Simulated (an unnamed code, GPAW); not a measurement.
## 2H-MoTe2 bilayer, 2H (AA') in an electric field

Wanted: the out-of-plane polarisability of 2H-MoTe2 bilayer, 2H (AA').

Main program and level: GPAW 26.7.0 and the unnamed code; unnamed-code plane waves; layer without images along its normal, relaxation of atoms and in-plane cell, with D3(BJ) dispersion; PAW set soft_1, in the first sound run; inputs show where later runs differ.

### Step 1. The starting structure

The cell holds 6 atoms: 4 Te and 2 Mo. Cell: a = 3.550 Å, b = 3.550 Å, c = 26.848 Å, α = 90.0°, β = 90.0°, γ = 120.0°. Regions: layer 1: 2H-MoTe2, 3 atoms (2 Te and 1 Mo); layer 2: 2H-MoTe2, 3 atoms (2 Te and 1 Mo). Vacuum lies along c.

### Step 2. Relaxation

The atoms are relaxed first, since the surface dipole, and with it the work function, follows the positions of the outer layers.

input.yaml reads:

```yaml
crystal:
  lattice:
    - [3.55, 0.0, 0.0]
    - [-1.775, 3.0743901834, 0.0]
    - [0.0, 0.0, 26.8482052597]
  atoms:
    - { symbol: Te, position: [0.3333333333, 0.6666666667, 0.2979715002] }
    - { symbol: Mo, position: [0.0, 0.0, 0.3682574391] }
    - { symbol: Te, position: [0.3333333333, 0.6666666667, 0.438543378] }
    - { symbol: Te, position: [0.0, 0.0, 0.561456622] }
    - { symbol: Mo, position: [0.3333333333, 0.6666666667, 0.6317425609] }
    - { symbol: Te, position: [0.0, 0.0, 0.7020284998] }
  periodic: [true, true, false]
kpoints:
  mp_grid: { grid: [9, 9, 1] }
hamiltonian:
  xc: pbe
  dispersion: d3bj
  pseudopotentials: { kind: paw, paw: { folder: soft_1 } }
scf:
  occupations: { method: fermi_dirac, width: 0.05 }
relax:
  f_tol: 0.01
  max_steps: 90
  cell: {}
```

Command:

```sh
$ dft run input.yaml --threads 4 --pin off --max-ram 8192MiB --backend cpu --events-out ev --progress --plain --runs-dir out
```

Numbers of over 12 decimals in the logs are rounded to 6 here.

Log:

```text
Warning: crystal.periodic: the lattice vector that does not repeat stood 0.000° off the slab's normal, 26.848 Å along it as the deck builds it. The run solves the slab on a vector along the normal, 45.496 Å long, with every atom where it was (on the deck's vector they left 16.00 Å outside them, and the widest stretch free of ions among them is 3.30 Å). A fractional position that the run reports is one of the run's ce [...]
crystal.periodic: the lattice vector that does not repeat stood 0.000° off the slab's normal, 26.848 Å along it as the deck builds it. The run solves the slab on a vector along the normal, 45.496 Å long, with every atom where it was (on the deck's vector they left 16.00 Å outside them, and the widest stretch free of ions among them is 3.30 Å). A fractional position that the run reports is one of the run's cell, which [...]
Engine: dft, x86_64-unknown-linux-gnu
Pseudopotentials: kind: paw
Pseudopotential: Te, paw, valence charge 16, recommended cutoff 420 eV (normal), soft_1/Te.paw
Pseudopotential: Mo, paw, valence charge 14, recommended cutoff 420 eV (normal), soft_1/Mo.paw
Functional definition: PBE
  parameter kappa = 0.804
  parameter beta = 0.066725
  exchange = pbe_x(kappa = kappa, mu = beta*pi^2/3)
  correlation = pbe_c(beta = beta)
Crystal: 6 atoms, lattice volume = 496.552 Å³
Basis set: ecut = 420 eV, 9627 PW (Γ), exchange–correlation on 48×48×640 points (8 copies of the dense FFT grid, shifted against one another)
Bands: 56, of which v1, the nominal top of the filled ones, is band 46 counted from 1 (45 counted from 0)
Symmetry: 12 space group operations
Space group: P-3m1 (ITA 164), of the structure as read, at distance tolerance 7.9e-5 Å
k-points: 12 of 81
Non-local potential: Te, projectors of the file, l = 0: 2, l = 1: 2, l = 2: 2, l = 3: 1
Non-local potential: Mo, projectors of the file, l = 0: 3, l = 1: 2, l = 2: 2, l = 3: 1
PAW form: soft (Blöchl's): semilocal exchange-correlation on the pseudo side does not see the compensation charge
PAW one-centre angular grid: Te, 590 points (default); XC on 64 Gauss nodes
PAW one-centre angular grid: Mo, 590 points (default); XC on 64 Gauss nodes
Initial density: superposition of atomic densities (neutral atoms: chi_scale 0, normalization atom)
Initial wavefunctions: pseudopotential atomic-orbital guess
Functional: x = pbe(κ = 0.804, μ = 0.219515), c = pbe(β = 0.066725)
SCF iter   1: F=—  HF=-37837.875797 eV  |F-HF|=—  |Δ(HF+E_count)|=         —  Δρ=2.88e-2  dr2=5.99e0  ethr=3.10e-3  ⟨swp⟩=19.2  Hψ=4582  notcnv=0
preconditioner: auto → Resta (q_TF=auto, 2.060 Å⁻¹)  ε∞=2.8  [insulator: Δε(μ)=0.942 eV  Ē_g=7.409 eV  σ=0.050 eV  W_gap=1.00  n_scr=46 (ndim 8)  ℏωp=10.0 eV  f_vac=0.672  D(μ)=0.00/eV (n_scr^D=0)  ε∞_Penn≈2.8  vacuum switching on, ρ_ref=4.0e-3 e/Å³]
SCF iter   2: F=—  HF=-37837.284380 eV  |F-HF|=—  |Δ(HF+E_count)|=   5.91e-1  Δρ=1.97e-2  dr2=7.89e0  ethr=3.10e-3  ⟨swp⟩=4.0  Hψ=1808  notcnv=0  defer=24
SCF iter   3: F=—  HF=-37836.587732 eV  |F-HF|=—  |Δ(HF+E_count)|=   6.97e-1  Δρ=1.10e-2  dr2=8.69e-1  ethr=3.10e-3  ⟨swp⟩=4.0  Hψ=1176  notcnv=0  defer=22
SCF iter   4: F=—  HF=-37836.453677 eV  |F-HF|=—  |Δ(HF+E_count)|=   1.34e-1  Δρ=3.32e-3  dr2=5.15e-2  ethr=9.45e-4  ⟨swp⟩=3.1  Hψ=1140  notcnv=0  defer=21
SCF iter   5: F=—  HF=-37836.448949 eV  |F-HF|=—  |Δ(HF+E_count)|=   4.73e-3  Δρ=9.13e-4  dr2=4.56e-2  ethr=5.60e-5  ⟨swp⟩=3.5  Hψ=1357  notcnv=0  defer=21
SCF iter   6: F=—  HF=-37836.446094 eV  |F-HF|=—  |Δ(HF+E_count)|=   2.86e-3  Δρ=3.92e-4  dr2=7.49e-4  ethr=4.96e-5  ⟨swp⟩=2.6  Hψ=863  notcnv=0  defer=21
SCF iter   7: F=—  HF=-37836.446259 eV  |F-HF|=—  |Δ(HF+E_count)|=   1.66e-4  Δρ=1.17e-4  dr2=9.07e-5  ethr=8.14e-7  ⟨swp⟩=4.4  Hψ=1494  notcnv=0  defer=21
SCF iter   8: F=—  HF=-37836.446402 eV  |F-HF|=—  |Δ(HF+E_count)|=   1.43e-4  Δρ=3.49e-5  dr2=1.10e-5  ethr=9.86e-8  ⟨swp⟩=3.5  Hψ=1361  notcnv=0  defer=21
SCF iter   9: F=—  HF=-37836.446405 eV  |F-HF|=—  |Δ(HF+E_count)|=   3.12e-6  Δρ=8.46e-6  dr2=8.58e-7  ethr=1.20e-8  ⟨swp⟩=3.1  Hψ=1011  notcnv=0  defer=21
SCF iter  10: F=-37836.446405 eV  HF=-37836.446405 eV  |F-HF|=1.05e-8  |Δ(HF+E_count)|=   1.76e-7  Δρ=2.07e-6  dr2=2.18e-8  ethr=1.09e-10  ⟨swp⟩=5.5  Hψ=3562  notcnv=0
SCF 1 converged in 10 iterations: F = -37836.446405 eV  dr2 = 2.18e-8
  greatest PAW one-centre occupation: 0.999 electrons in one spin orbital (limit 2), on the Mo atom at site 4 (counted from 0), in its partial waves of l = 0
relax step   1: F+E_penalty+E_count = -37836.44640535 eV  Δ(F+E_penalty+E_count) = +0.000e0 eV  max|allowed force component| = 1.078e0 eV/Å  Δτ_max = 0.0000 Å  P = -6.954 N/m  Ω = 496.552 Å³  fix = [c, alpha, beta]  reactions: c -0.000 N/m  (10 SCF iters, dr2 threshold 1.00e-7 eV, accepted)
Crystal: 6 atoms, lattice volume = 485.013 Å³
Basis set: ecut = 420 eV, 9399 PW (Γ), exchange–correlation on 48×48×640 points (8 copies of the dense FFT grid, shifted against one another)
Initial density: handed on by an earlier stage of this run
Initial wavefunctions: those handed on with the density
iter 1 solved again at ethr=6.26e-4 eV; its pass at ethr=3.10e-3 eV (dr2=5.76e-1 eV) is discarded
SCF iter   1: F=—  HF=-37836.359532 eV  |F-HF|=—  |Δ(HF+E_count)|=         —  Δρ=8.05e-3  dr2=5.77e-1  ethr=6.26e-4  ⟨swp⟩=2.4  Hψ=5006  notcnv=0
preconditioner: auto → Resta (q_TF=auto, 2.068 Å⁻¹)  ε∞=2.8  [insulator: Δε(μ)=0.704 eV  Ē_g=7.562 eV  σ=0.050 eV  W_gap=1.00  n_scr=34 (ndim 8)  ℏωp=10.1 eV  f_vac=0.684  D(μ)=0.00/eV (n_scr^D=0)  ε∞_Penn≈2.8  vacuum switching on, ρ_ref=4.1e-3 e/Å³]
SCF iter   2: F=—  HF=-37836.361603 eV  |F-HF|=—  |Δ(HF+E_count)|=   2.07e-3  Δρ=6.80e-3  dr2=6.43e-1  ethr=6.26e-4  ⟨swp⟩=4.2  Hψ=1250  notcnv=0
SCF iter   3: F=—  HF=-37836.286493 eV  |F-HF|=—  |Δ(HF+E_count)|=   7.51e-2  Δρ=2.54e-3  dr2=2.24e-2  ethr=6.26e-4  ⟨swp⟩=3.3  Hψ=1151  notcnv=0  defer=20
SCF iter   4: F=—  HF=-37836.282064 eV  |F-HF|=—  |Δ(HF+E_count)|=   4.43e-3  Δρ=3.07e-4  dr2=2.82e-4  ethr=2.43e-5  ⟨swp⟩=3.7  Hψ=1271  notcnv=0  defer=24
SCF iter   5: F=—  HF=-37836.282346 eV  |F-HF|=—  |Δ(HF+E_count)|=   2.82e-4  Δρ=1.12e-4  dr2=4.10e-4  ethr=3.06e-7  ⟨swp⟩=3.5  Hψ=1479  notcnv=0  defer=24
SCF iter   6: F=—  HF=-37836.282324 eV  |F-HF|=—  |Δ(HF+E_count)|=   2.23e-5  Δρ=6.38e-5  dr2=8.98e-5  ethr=3.06e-7  ⟨swp⟩=2.9  Hψ=889  notcnv=0  defer=24
SCF iter   7: F=—  HF=-37836.282320 eV  |F-HF|=—  |Δ(HF+E_count)|=   4.00e-6  Δρ=1.76e-5  dr2=3.58e-6  ethr=9.76e-8  ⟨swp⟩=2.8  Hψ=964  notcnv=0  defer=24
[...]
preconditioner: auto → Resta (q_TF=auto, 2.069 Å⁻¹)  ε∞=2.9  [insulator: Δε(μ)=0.988 eV  Ē_g=7.333 eV  σ=0.050 eV  W_gap=1.00  n_scr=28 (ndim 8)  ℏωp=10.1 eV  f_vac=0.679  D(μ)=0.00/eV (n_scr^D=0)  ε∞_Penn≈2.9  vacuum switching on, ρ_ref=3.9e-3 e/Å³]
SCF iter   2: F=—  HF=-37836.701030 eV  |F-HF|=—  |Δ(HF+E_count)|=   4.72e-3  Δρ=4.88e-3  dr2=3.68e-1  ethr=2.78e-4  ⟨swp⟩=4.2  Hψ=1244  notcnv=0
SCF iter   3: F=—  HF=-37836.664719 eV  |F-HF|=—  |Δ(HF+E_count)|=   3.63e-2  Δρ=2.14e-3  dr2=1.98e-2  ethr=2.78e-4  ⟨swp⟩=3.6  Hψ=1197  notcnv=0  defer=6
SCF iter   4: F=—  HF=-37836.662395 eV  |F-HF|=—  |Δ(HF+E_count)|=   2.32e-3  Δρ=4.47e-4  dr2=7.37e-4  ethr=2.15e-5  ⟨swp⟩=3.2  Hψ=1132  notcnv=0  defer=9
SCF iter   5: F=—  HF=-37836.662430 eV  |F-HF|=—  |Δ(HF+E_count)|=   3.57e-5  Δρ=1.63e-4  dr2=1.35e-3  ethr=8.01e-7  ⟨swp⟩=3.8  Hψ=1254  notcnv=0  defer=9
SCF iter   6: F=—  HF=-37836.662342 eV  |F-HF|=—  |Δ(HF+E_count)|=   8.88e-5  Δρ=1.08e-4  dr2=1.22e-4  ethr=8.01e-7  ⟨swp⟩=2.3  Hψ=772  notcnv=0  defer=9
SCF iter   7: F=—  HF=-37836.662331 eV  |F-HF|=—  |Δ(HF+E_count)|=   1.08e-5  Δρ=2.20e-5  dr2=2.64e-6  ethr=1.33e-7  ⟨swp⟩=2.9  Hψ=907  notcnv=0  defer=9
SCF iter   8: F=—  HF=-37836.662442 eV  |F-HF|=—  |Δ(HF+E_count)|=   1.11e-4  Δρ=1.20e-5  dr2=8.39e-7  ethr=2.87e-9  ⟨swp⟩=3.2  Hψ=1448  notcnv=0  defer=9
SCF iter   9: F=—  HF=-37836.662442 eV  |F-HF|=—  |Δ(HF+E_count)|=   1.39e-7  Δρ=3.28e-6  dr2=1.02e-7  ethr=9.12e-10  ⟨swp⟩=3.8  Hψ=1400  notcnv=0  defer=9
SCF iter  10: F=—  HF=-37836.662442 eV  |F-HF|=—  |Δ(HF+E_count)|=   5.70e-9  Δρ=6.97e-7  dr2=2.21e-9  ethr=1.11e-10  ⟨swp⟩=3.4  Hψ=1327  notcnv=0  defer=9
SCF iter  11: F=—  HF=-37836.662442 eV  |F-HF|=—  |Δ(HF+E_count)|=  5.09e-10  Δρ=2.58e-7  dr2=5.89e-10  ethr=2.40e-12  ⟨swp⟩=4.2  Hψ=1560  notcnv=0  defer=9
SCF iter  12: F=—  HF=-37836.662442 eV  |F-HF|=—  |Δ(HF+E_count)|=  5.82e-11  Δρ=8.17e-8  dr2=1.08e-10  ethr=1.00e-12  ⟨swp⟩=3.2  Hψ=1207  notcnv=0  defer=9
SCF iter  13: F=-37836.662442 eV  HF=-37836.662442 eV  |F-HF|=8.15e-10  |Δ(HF+E_count)|=  1.96e-10  Δρ=2.33e-8  dr2=2.04e-12  ethr=1.00e-12  ⟨swp⟩=9.7  Hψ=4354  notcnv=0
SCF 3 converged in 13 iterations: F = -37836.662442 eV  dr2 = 2.04e-12
relax step   3: F+E_penalty+E_count = -37836.66244173 eV  Δ(F+E_penalty+E_count) = -2.160e-1 eV  max|allowed force component| = 2.419e-1 eV/Å  Δτ_max = 0.0944 Å  P = -1.123 N/m  Ω = 483.209 Å³  energy of the carried Pulay correction = +7.782e-4 eV  fix = [c, alpha, beta]  reactions: c -0.000 N/m  (13 SCF iters, accepted)
[...]
relax step   4: F+E_penalty+E_count = -37836.67510371 eV  Δ(F+E_penalty+E_count) = -1.266e-2 eV  max|allowed force component| = 2.138e-2 eV/Å  Δτ_max = 0.0963 Å  P = +0.101 N/m  Ω = 482.666 Å³  energy of the carried Pulay correction = +8.106e-4 eV  fix = [c, alpha, beta]  reactions: c +0.000 N/m  (8 SCF iters, dr2 threshold 6.00e-7 eV, accepted)
[...]
relax step   5: F+E_penalty+E_count = -37836.67521036 eV  Δ(F+E_penalty+E_count) = -1.066e-4 eV  max|allowed force component| = 2.188e-3 eV/Å  Δτ_max = 0.0078 Å  P = -0.015 N/m  Ω = 482.870 Å³  energy of the carried Pulay correction = +7.984e-4 eV  fix = [c, alpha, beta]  reactions: c -0.000 N/m  (8 SCF iters, dr2 threshold 2.86e-8 eV, accepted)
Initial wavefunctions: pseudopotential atomic-orbital guess (no wavefunctions were taken with the density)
iter 1 solved again at ethr=4.30e-8 eV; its pass at ethr=3.10e-3 eV (dr2=3.96e-5 eV) is discarded
SCF iter   1: F=—  HF=-37836.674266 eV  |F-HF|=—  |Δ(HF+E_count)|=         —  Δρ=2.01e-5  dr2=4.66e-7  ethr=4.30e-8  ⟨swp⟩=8.0  Hψ=8040  notcnv=0
SCF iter   2: F=—  HF=-37836.674363 eV  |F-HF|=—  |Δ(HF+E_count)|=   9.66e-5  Δρ=9.35e-6  dr2=8.08e-8  ethr=5.06e-10  ⟨swp⟩=4.3  Hψ=1828  notcnv=0
SCF iter   3: F=—  HF=-37836.674363 eV  |F-HF|=—  |Δ(HF+E_count)|=   1.05e-7  Δρ=2.41e-6  dr2=8.55e-8  ethr=8.79e-11  ⟨swp⟩=3.0  Hψ=1402  notcnv=0
SCF iter   4: F=—  HF=-37836.674363 eV  |F-HF|=—  |Δ(HF+E_count)|=  2.33e-10  Δρ=1.35e-6  dr2=2.81e-8  ethr=8.79e-11  ⟨swp⟩=2.9  Hψ=986  notcnv=0
SCF iter   5: F=—  HF=-37836.674363 eV  |F-HF|=—  |Δ(HF+E_count)|=  5.09e-11  Δρ=4.91e-7  dr2=1.60e-9  ethr=3.05e-11  ⟨swp⟩=2.4  Hψ=861  notcnv=0
SCF iter   6: F=—  HF=-37836.674363 eV  |F-HF|=—  |Δ(HF+E_count)|=  7.28e-10  Δρ=2.39e-7  dr2=8.23e-10  ethr=1.74e-12  ⟨swp⟩=3.2  Hψ=1076  notcnv=0
SCF iter   7: F=—  HF=-37836.674363 eV  |F-HF|=—  |Δ(HF+E_count)|=  3.49e-10  Δρ=6.00e-8  dr2=3.24e-11  ethr=1.00e-12  ⟨swp⟩=2.3  Hψ=885  notcnv=0
SCF iter   8: F=-37836.674363 eV  HF=-37836.674363 eV  |F-HF|=1.16e-10  |Δ(HF+E_count)|=  2.11e-10  Δρ=1.86e-8  dr2=1.20e-11  ethr=1.00e-12  ⟨swp⟩=10.2  Hψ=4123  notcnv=0
SCF 6 converged in 8 iterations: F = -37836.674363 eV  dr2 = 1.20e-11
relax step   6: F+E_penalty+E_count = -37836.67436302 eV  Δ(F+E_penalty+E_count) = +8.473e-4 eV  max|allowed force component| = 2.194e-3 eV/Å  Δτ_max = 0.0000 Å  P = -0.013 N/m  Ω = 482.870 Å³  fix = [c, alpha, beta]  reactions: c -0.000 N/m  stress off target by 1.27e-2 N/m on what of the cell is left free  SCF on the basis re-selected at this cell (its energy is not comparable with the rows above)  (8 SCF iters)
basis re-selected at this cell: Δ(F+E_penalty+E_count) = +8.473e-4 eV, ΔP = +0.002 N/m vs the last step (what re-selecting the basis moved, of the pressure what is left beyond the Pulay correction that the steps carried, after the strain that the cell walked since its last selection, with what the two solves' SCF thresholds leave and, on support functions, any second-order correction that the steps lacked; it is no m [...]
SCF converged after 8 iterations
Free energy (F): -37836.674363 eV
Harris-Foulkes:  -37836.674363 eV  (|F-HF|=1.16e-10)
Internal energy: -37836.674349 eV  (E = F + TS)
E sigma→0 (E₀):  -37836.674356 eV
Entropy (-TS):   -0.000014 eV (-0.002 meV/atom)
Fermi energy:    -4.251314 eV
--- Per-component energies (eV) ---
  E_band       = -2721.428744
  E_kinetic    = 1536.732340
  E_local      = -514991.281111  (includes V_loc(G=0)·N_el)
  E_nonlocal   = 565.164439
  E_hartree    = 256462.343726
  E_xc         = -842.617483
  E_vxc        = -847.772571  (∫ρ·V_xc dr)
  E_paw        = -25112.419483  (= ΣΔE_a)
  E_vpaw       = -1908.958312  (= ΣTr[D̂ρ^β])
  E_aug_tail   = 0.000467  (compensation charges beyond the density's cutoff)
  E_ewald      = 244548.249408
  E_disp       = -2.846652  (pairwise vdW)
  E_smearing   = -0.000014  (= −TS)
  E_closure    = 0.000000  (closes the sum)
  Σ components = -37836.674363   (vs F -37836.674363, Δ=0.00e0)
--- Forces (eV/Å), atoms counted from 1 ---
  atom   1  Te     0.00000000    -0.00000000    -0.00219362
  atom   2  Mo     0.00000000     0.00000000     0.00218061
  atom   3  Te     0.00000000    -0.00000000    -0.00163507
  atom   4  Te     0.00000000     0.00000000     0.00163507
  atom   5  Mo     0.00000000    -0.00000000    -0.00218061
  atom   6  Te     0.00000000     0.00000000     0.00219362
  max |Σ_I F_I| component: 9.25e-18 eV/Å
--- 2D stress c σ (N/m, compression-positive) ---
       -0.012731      -0.000000      -0.000000
        0.000000      -0.012731      -0.000000
       -0.000000      -0.000000      -0.000000
  P = ½ c Tr σ = -0.0127 N/m
--- Relaxed structure (5 steps of the walk, 4 accepted, 1 SCFs on fresh bases) ---
  F+E_penalty+E_count = -37836.67436302 eV   max|allowed force component| = 2.194e-3 eV/Å   (the final SCF, on the basis selected at the relaxed cell)
  cell:  # Å, volume = 482.8698 Å³
    - [3.500750, 0.0, 0]
    - [-1.750375, 3.031739, 0]
    - [0, 0, 45.496411]
  atoms:
    - { symbol: Te, position: [0.333333, 0.666667, 0.179860] }
    - { symbol: Mo, position: [-4.0448315140115703e-17, -6.938893903907228e-18, 0.219773] }
    - { symbol: Te, position: [0.333333, 0.666667, 0.259734] }
    - { symbol: Te, position: [-4.528654857753479e-17, -6.93889390390723e-18, 0.330383] }
    - { symbol: Mo, position: [0.333333, 0.666667, 0.370344] }
    - { symbol: Te, position: [-4.966897398644072e-17, -6.93889390390723e-18, 0.410257] }
```

Elapsed: 20 s, on 4 threads of AMD EPYC 9R14 (Zen 4), shared host; peak memory 1.1 GiB; 74 s of CPU time.

Step by step:

| step | energy less that of the first step (eV) | largest force component (eV/Å) | volume (Å³) |
| --- | --- | --- | --- |
| 1 | 0.0000 | 1.0776 | 496.55 |
| 2 | 0.1641 | 1.7889 | 485.01 |
| 3 | -0.2160 | 0.2419 | 483.21 |
| 4 | -0.2287 | 0.0214 | 482.67 |
| 5 | -0.2288 | 0.0022 | 482.87 |
| 6* | -0.2280 | 0.0022 | 482.87 |

Relaxation steps marked * repeat the geometry before them on a plane-wave basis chosen anew for their cell, so energy and pressure can jump there. Relaxation step 2 was tried and not accepted.

The run keeps the 12 symmetry operations that it works with, so distortions that break them were not tested.

```csv
cell as run,before,after,change
a (Å),3.550,3.501,-1.4 %
b (Å),3.550,3.501,-1.4 %
```

The atoms that moved most (Å, along periodic axes as changes of fractional coordinates times the final cell, across vacuum about the mean position):

| atom | dx | dy | dz | length |
| --- | --- | --- | --- | --- |
| Te1 | 0.000 | 0.000 | 0.183 | 0.183 |
| Te6 | 0.000 | 0.000 | -0.183 | 0.183 |
| Mo2 | 0.000 | 0.000 | 0.112 | 0.112 |
| Mo5 | 0.000 | 0.000 | -0.112 | 0.112 |
| Te4 | 0.000 | 0.000 | -0.043 | 0.043 |
| Te3 | 0.000 | 0.000 | 0.043 | 0.043 |

The relaxed structure:

```xyz
6
Lattice="3.5008 0.0000 0.0000 -1.7504 3.0317 0.0000 0.0000 0.0000 45.4964" Properties=species:S:1:pos:R:3
Te    0.0000    2.0212    8.1830
Mo    0.0000    0.0000    9.9989
Te    0.0000    2.0212   11.8170
Te    0.0000    0.0000   15.0312
Mo    0.0000    2.0212   16.8493
Te    0.0000    0.0000   18.6652
```

This step gave:

```
free energy         : -37836.6744 eV
gap by band count   : 0.9079 eV
symmetry operations : 12
```

The relaxation lowered the energy of the cell by 0.228 eV.

(Part 1 of 2 ends here.)

[Logs are printed without paths, hosts, clocks, repeated set-up lines and the standing remarks that a program may print on its own settings, such as how far it seeks lower states.]

[Hosts, paths, dates, database ids (printed as entryN), source tags and the programs' standing remarks are cut or masked in the printed files.]
